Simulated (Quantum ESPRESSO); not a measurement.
# 1T-SnSSe, 1 layer: a series in biaxial strain, part 5 of 9

Wanted: a table for 1T-SnSSe, 1 layer against biaxial strain, and what can be fitted to it.

Quantum ESPRESSO 7.5; plane-wave DFT, PBE, GBRV ultrasoft pseudopotentials.

So far. Step 3 (Relaxing the ions, -4 %): The relaxation lowers the energy by 9 meV an atom. Step 6 (Bands along a path, -4 %): Along this path the valence top lies at Γ and the conduction bottom at M.

### 7. Self-consistent run, -4 %

Level of this step: plane-wave DFT, PBE, PseudoDojo fully relativistic norm-conserving pseudopotentials (Quantum ESPRESSO 7.5).

m0.soc.in

```
&control
  prefix = 'm0.soc'
  outdir = './out'
  pseudo_dir = './pseudo'
  calculation = 'scf'
  tprnfor = .true.
/
&system
  ibrav = 0
  nat = 3
  ntyp = 3
  ecutwfc = 78
  ecutrho = 312
  occupations = 'smearing'
  smearing = 'fd'
  degauss = 0.002
  noncolin = .true.
  lspinorb = .true.
  nbnd = 42
/
&electrons
  conv_thr = 1e-07
  mixing_beta = 0.4
  electron_maxstep = 120
  mixing_mode = 'plain'
/
ATOMIC_SPECIES
  Se  78.9710  Se.dojo-fr-pbe-0.4-standard.upf
  Sn  118.7100  Sn.dojo-fr-pbe-0.4-standard.upf
  S   32.0600  S.dojo-fr-pbe-0.4-standard.upf
CELL_PARAMETERS angstrom
  3.61141231776000 0.00000000000000 0.00000000000000
  -1.80570615840000 3.12757481088000 0.00000000000000
  0.00000000000000 0.00000000000000 17.04787102000000
ATOMIC_POSITIONS crystal
  Se  0.666666666700 0.333333333300 0.407488594400
  Sn  0.000000000000 0.000000000000 0.505624506800
  S   0.333333333300 0.666666666700 0.594483643200
K_POINTS automatic
  6 6 1 0 0 0
```

The run is started by

```bash
OMP_NUM_THREADS=1 mpirun -n 4 pw.x -nk 2 -in m0.soc.in > m0.soc.out
```

What it wrote:

```text
[banner, memory and clock lines left out]
Program PWSCF v.7.5 starts
[citation notice left out]

[...]
Message from routine setup:
[...]
bravais-lattice index     =            0
     lattice parameter (alat)  =       6.8246  a.u.
     unit-cell volume          =    1299.4259 (a.u.)^3
     number of atoms/cell      =            3
     number of atomic types    =            3
     number of electrons       =        36.00
     number of Kohn-Sham states=           42
     kinetic-energy cutoff     =      78.0000  Ry
     charge density cutoff     =     312.0000  Ry
     scf convergence threshold =      1.0E-07
     mixing beta               =       0.4000
     number of iterations used =            8  plain     mixing
     Exchange-correlation= PBE
                           (   1   4   3   4   0   0   0)
     Non magnetic calculation with spin-orbit

[...]
PseudoPot. # 1 for Se read from file:
     ./pseudo/Se.dojo-fr-pbe-0.4-standard.upf
     Pseudo is Norm-conserving + core correction, Zval = 16.0
     Generated using ONCVPSP code by D. R. Hamann
     Using radial grid of 1214 points, 10 beta functions with:
                l(1) =   0
                l(2) =   0
                l(3) =   1
                l(4) =   1
                l(5) =   1
                l(6) =   1
                l(7) =   2
                l(8) =   2
                l(9) =   2
               l(10) =   2

     PseudoPot. # 2 for Sn read from file:
     ./pseudo/Sn.dojo-fr-pbe-0.4-standard.upf
     Pseudo is Norm-conserving + core correction, Zval = 14.0
     Generated using ONCVPSP code by D. R. Hamann
     Using radial grid of 1668 points, 10 beta functions with:
                l(1) =   0
                l(2) =   0
                l(3) =   1
                l(4) =   1
                l(5) =   1
                l(6) =   1
                l(7) =   2
                l(8) =   2
                l(9) =   2
               l(10) =   2

     PseudoPot. # 3 for S  read from file:
     ./pseudo/S.dojo-fr-pbe-0.4-standard.upf
     Pseudo is Norm-conserving + core correction, Zval =  6.0
     Generated using ONCVPSP code by D. R. Hamann
     Using radial grid of 1146 points, 10 beta functions with:
                l(1) =   0
                l(2) =   0
                l(3) =   1
                l(4) =   1
                l(5) =   1
                l(6) =   1
                l(7) =   2
                l(8) =   2
                l(9) =   2
               l(10) =   2

     atomic species   valence    mass     pseudopotential
     Se               16.00    78.97100     Se( 1.00)
     Sn               14.00   118.71000     Sn( 1.00)
     S                 6.00    32.06000     S ( 1.00)

      6 Sym. Ops. (no inversion) found

[...]
number of k points=     7  Fermi-Dirac smearing, width (Ry)=  0.0020
[...]
Dense  grid:   120811 G-vectors     FFT dimensions: (  40,  40, 192)

     Initial potential from superposition of free atoms

     starting charge      35.9983, renormalised to      36.0000

     negative rho (up, down):  1.123E-05 0.000E+00
     Starting wfcs are   44 randomized atomic wfcs

     per-process dynamical memory:   122.0 Mb

     Self-consistent Calculation

     iteration #  1     ecut=    78.00 Ry     beta= 0.40
     Davidson diagonalization with overlap
     ethr =  1.00E-02,  avg # of iterations =  3.7

     Threshold (ethr) on eigenvalues was too large:
     Diagonalizing with lowered threshold

     Davidson diagonalization with overlap
     ethr =  3.11E-04,  avg # of iterations =  2.7

     negative rho (up, down):  3.594E-06 0.000E+00

     total energy              =    -422.08219126 Ry
     estimated scf accuracy    <       0.10514958 Ry

     iteration #  2     ecut=    78.00 Ry     beta= 0.40
[...]
negative rho (up, down):  1.985E-06 0.000E+00

[...]
total energy              =    -422.09577150 Ry
     estimated scf accuracy    <       0.02584893 Ry

     iteration #  3     ecut=    78.00 Ry     beta= 0.40
[...]
negative rho (up, down):  1.049E-06 0.000E+00

[...]
total energy              =    -422.09794811 Ry
     estimated scf accuracy    <       0.01578264 Ry

     iteration #  4     ecut=    78.00 Ry     beta= 0.40
[...]
negative rho (up, down):  3.728E-07 0.000E+00

[...]
total energy              =    -422.10045726 Ry
     estimated scf accuracy    <       0.00542048 Ry

     iteration #  5     ecut=    78.00 Ry     beta= 0.40
[...]
total energy              =    -422.10099672 Ry
     estimated scf accuracy    <       0.00036726 Ry

     iteration #  6     ecut=    78.00 Ry     beta= 0.40
[...]
total energy              =    -422.10102333 Ry
     estimated scf accuracy    <       0.00006103 Ry

     iteration #  7     ecut=    78.00 Ry     beta= 0.40
[...]
total energy              =    -422.10103594 Ry
     estimated scf accuracy    <       0.00000414 Ry

     iteration #  8     ecut=    78.00 Ry     beta= 0.40
[...]
total energy              =    -422.10103670 Ry
     estimated scf accuracy    <       0.00000044 Ry

     iteration #  9     ecut=    78.00 Ry     beta= 0.40
[...]
End of self-consistent calculation

          k = 0.0000 0.0000 0.0000 ( 15139 PWs)   bands (ev):

   -47.9958 -47.9958 -47.9870 -47.9870 -47.1027 -47.1027 -47.0990 -47.0990
   -47.0913 -47.0913 -22.6293 -22.6293 -22.5863 -22.5863 -21.6137 -21.6137
   -21.5553 -21.5553 -21.5520 -21.5520 -14.8163 -14.8163 -13.2794 -13.2794
    -6.6984  -6.6984  -2.4916  -2.4916  -1.5756  -1.5756  -1.4693  -1.4693
    -0.6072  -0.6072  -0.3092  -0.3092   1.3435   1.3435   2.9557   2.9557
     4.2302   4.2302

          k = 0.0000 0.1925 0.0000 ( 15155 PWs)   bands (ev):

   -47.9958 -47.9958 -47.9869 -47.9869 -47.1027 -47.1026 -47.0990 -47.0990
   -47.0911 -47.0911 -22.6262 -22.6261 -22.5891 -22.5874 -21.6098 -21.6084
   -21.5640 -21.5638 -21.5475 -21.5468 -14.4999 -14.4986 -13.0374 -13.0363
    -6.6924  -6.6798  -3.1854  -3.1335  -2.4140  -2.3519  -2.0448  -2.0282
    -1.9533  -1.8763  -0.6396  -0.6319   1.8662   1.9140   3.4516   3.4912
     4.5650   4.6029

[...]
the Fermi energy is    -0.0876 ev

!    total energy              =    -422.10103676 Ry
     estimated scf accuracy    <       0.00000007 Ry
     smearing contrib. (-TS)   =      -0.00000063 Ry
     internal energy E=F+TS    =    -422.10103613 Ry

     The total energy is F=E-TS. E is the sum of the following terms:
     one-electron contribution =   -1372.34141980 Ry
     hartree contribution      =     689.81535160 Ry
     xc contribution           =     -98.93029906 Ry
     ewald contribution        =     359.35533113 Ry

     convergence has been achieved in   9 iterations

     Forces acting on atoms (cartesian axes, Ry/au):

     atom    1 type  1   force =     0.00000000    0.00000000   -0.00101701
     atom    2 type  2   force =     0.00000000    0.00000000   -0.00025630
     atom    3 type  3   force =     0.00000000    0.00000000    0.00127331

     Total force =     0.001650     Total SCF correction =     0.002104
     SCF correction compared to forces is large: reduce conv_thr to get better values

[...]
```

Run time: 80 s. Hardware: 4 MPI ranks of Arm Neoverse N1, shared host; peak memory 0.91 GiB.

This step gave:

* free energy: -5742.9772 eV
* Fermi energy: -0.0876 eV
* valence top, on the run's zero: -0.3092 eV
* conduction bottom, on the run's zero: 0.1639 eV
* gap by band count: 0.4731 eV

### 8. Band structure, -4 %

m0.soc.bands.in

```
&control
  prefix = 'm0.soc.bands'
  outdir = './out'
  pseudo_dir = './pseudo'
  calculation = 'bands'
/
&system
  ibrav = 0
  nat = 3
  ntyp = 3
  ecutwfc = 78
  ecutrho = 312
  occupations = 'smearing'
  smearing = 'fd'
  degauss = 0.002
  noncolin = .true.
  lspinorb = .true.
  nbnd = 42
/
&electrons
  conv_thr = 1e-07
  mixing_beta = 0.4
  electron_maxstep = 120
  mixing_mode = 'plain'
/
ATOMIC_SPECIES
  Se  78.9710  Se.dojo-fr-pbe-0.4-standard.upf
  Sn  118.7100  Sn.dojo-fr-pbe-0.4-standard.upf
  S   32.0600  S.dojo-fr-pbe-0.4-standard.upf
CELL_PARAMETERS angstrom
  3.61141231776000 0.00000000000000 0.00000000000000
  -1.80570615840000 3.12757481088000 0.00000000000000
  0.00000000000000 0.00000000000000 17.04787102000000
ATOMIC_POSITIONS crystal
  Se  0.666666666700 0.333333333300 0.407488594400
  Sn  0.000000000000 0.000000000000 0.505624506800
  S   0.333333333300 0.666666666700 0.594483643200
K_POINTS crystal_b
4
  0.0000000000 0.0000000000 0.0000000000 10
  0.5000000000 0.0000000000 0.0000000000 10
  0.3333333333 0.3333333333 0.0000000000 10
  0.0000000000 0.0000000000 0.0000000000 1
```

The run is started by

```bash
cp -r out/m0.soc.save out/m0.soc.bands.save
cp out/m0.soc.xml out/m0.soc.bands.xml
OMP_NUM_THREADS=1 mpirun -n 4 pw.x -nk 4 -in m0.soc.bands.in > m0.soc.bands.out
```

What it wrote:

```text
[banner, memory and clock lines left out]
Program PWSCF v.7.5 starts
[citation notice left out]

[...]
Message from routine setup:
[...]
bravais-lattice index     =            0
     lattice parameter (alat)  =       6.8246  a.u.
     unit-cell volume          =    1299.4259 (a.u.)^3
     number of atoms/cell      =            3
     number of atomic types    =            3
     number of electrons       =        36.00
     number of Kohn-Sham states=           42
     kinetic-energy cutoff     =      78.0000  Ry
     charge density cutoff     =     312.0000  Ry
     Exchange-correlation= PBE
                           (   1   4   3   4   0   0   0)
     Non magnetic calculation with spin-orbit

[...]
PseudoPot. # 1 for Se read from file:
     ./pseudo/Se.dojo-fr-pbe-0.4-standard.upf
     Pseudo is Norm-conserving + core correction, Zval = 16.0
     Generated using ONCVPSP code by D. R. Hamann
     Using radial grid of 1214 points, 10 beta functions with:
                l(1) =   0
                l(2) =   0
                l(3) =   1
                l(4) =   1
                l(5) =   1
                l(6) =   1
                l(7) =   2
                l(8) =   2
                l(9) =   2
               l(10) =   2

     PseudoPot. # 2 for Sn read from file:
     ./pseudo/Sn.dojo-fr-pbe-0.4-standard.upf
     Pseudo is Norm-conserving + core correction, Zval = 14.0
     Generated using ONCVPSP code by D. R. Hamann
     Using radial grid of 1668 points, 10 beta functions with:
                l(1) =   0
                l(2) =   0
                l(3) =   1
                l(4) =   1
                l(5) =   1
                l(6) =   1
                l(7) =   2
                l(8) =   2
                l(9) =   2
               l(10) =   2

     PseudoPot. # 3 for S  read from file:
     ./pseudo/S.dojo-fr-pbe-0.4-standard.upf
     Pseudo is Norm-conserving + core correction, Zval =  6.0
     Generated using ONCVPSP code by D. R. Hamann
     Using radial grid of 1146 points, 10 beta functions with:
                l(1) =   0
                l(2) =   0
                l(3) =   1
                l(4) =   1
                l(5) =   1
                l(6) =   1
                l(7) =   2
                l(8) =   2
                l(9) =   2
               l(10) =   2

     atomic species   valence    mass     pseudopotential
     Se               16.00    78.97100     Se( 1.00)
     Sn               14.00   118.71000     Sn( 1.00)
     S                 6.00    32.06000     S ( 1.00)

      6 Sym. Ops. (no inversion) found

[...]
number of k points=    31  Fermi-Dirac smearing, width (Ry)=  0.0020
[...]
Dense  grid:   120811 G-vectors     FFT dimensions: (  40,  40, 192)

     The potential is recalculated from file :
     ./out/m0.soc.bands.save/charge-density

     Starting wfcs are   44 randomized atomic wfcs

     Band Structure Calculation
     Davidson diagonalization with overlap

     ethr =  2.78E-10,  avg # of iterations = 35.9

     End of band structure calculation

          k = 0.0000 0.0000 0.0000 ( 15139 PWs)   bands (ev):

   -47.9931 -47.9931 -47.9842 -47.9842 -47.1000 -47.1000 -47.0963 -47.0963
   -47.0885 -47.0885 -22.6310 -22.6310 -22.5878 -22.5878 -21.6154 -21.6154
   -21.5570 -21.5570 -21.5535 -21.5535 -14.8174 -14.8174 -13.2801 -13.2801
    -6.6993  -6.6993  -2.4924  -2.4924  -1.5791  -1.5791  -1.4729  -1.4729
    -0.6055  -0.6055  -0.3073  -0.3073   1.3422   1.3422   2.9549   2.9549
     4.2286   4.2286

          k = 0.0500 0.0289 0.0000 ( 15189 PWs)   bands (ev):

   -47.9931 -47.9931 -47.9843 -47.9843 -47.1000 -47.1000 -47.0963 -47.0963
   -47.0885 -47.0885 -22.6306 -22.6306 -22.5884 -22.5877 -21.6150 -21.6147
   -21.5579 -21.5579 -21.5534 -21.5529 -14.7886 -14.7882 -13.2571 -13.2567
    -6.6956  -6.6922  -2.4804  -2.4765  -1.7635  -1.7364  -1.5717  -1.5650
    -0.7662  -0.7259  -0.4112  -0.4014   1.4683   1.5090   3.1398   3.1534
     4.1718   4.1919

[...]
```

Run time: 3.5 min. Hardware: 4 MPI ranks; peak memory 0.94 GiB; 14 min of CPU time.

Read from the output:

- valence top, on the run's zero: -0.3073 eV
- conduction bottom, on the run's zero: 0.1630 eV
- gap by band count: 0.4703 eV

Band numbers count within the set of bands kept for display. The electronic bands at the labelled points (eV, zero at the highest filled level of the SCF mesh; v1 is the highest filled band, c1 the lowest empty one):

```csv
point,v4,v3,v2,v1,c1,c2,c3,c4
Γ,-0.30,-0.30,0.00,0.00,1.65,1.65,3.26,3.26
halfway,-1.75,-1.72,-0.51,-0.51,1.70,1.74,3.85,3.90
M,-1.58,-1.58,-0.85,-0.85,0.47,0.47,3.76,3.76
halfway,-1.72,-1.61,-1.51,-1.48,1.17,1.25,4.45,4.49
K,-1.85,-1.75,-1.60,-1.58,1.36,1.43,4.49,4.57
halfway,-1.72,-1.61,-1.15,-1.11,2.02,2.09,4.39,4.52
Γ,-0.30,-0.30,0.00,0.00,1.65,1.65,3.26,3.26
```

Along this path the valence top lies at Γ and the conduction bottom at M.

(Continued in part 6 of 9.)

[Logs are printed without paths, hosts, clocks, repeated set-up lines and the standing remarks that a program may print on its own settings, such as how far it seeks lower states.]

[Hosts, paths, dates, database ids (printed as entryN), source tags and the programs' standing remarks are cut or masked in the printed files.]

[Maps of the electrostatic potential energy from the unnamed code leave out the sawtooth potential of an applied field or a dipole correction, so their vacuum need not be flat; planar profiles and work functions include it.]
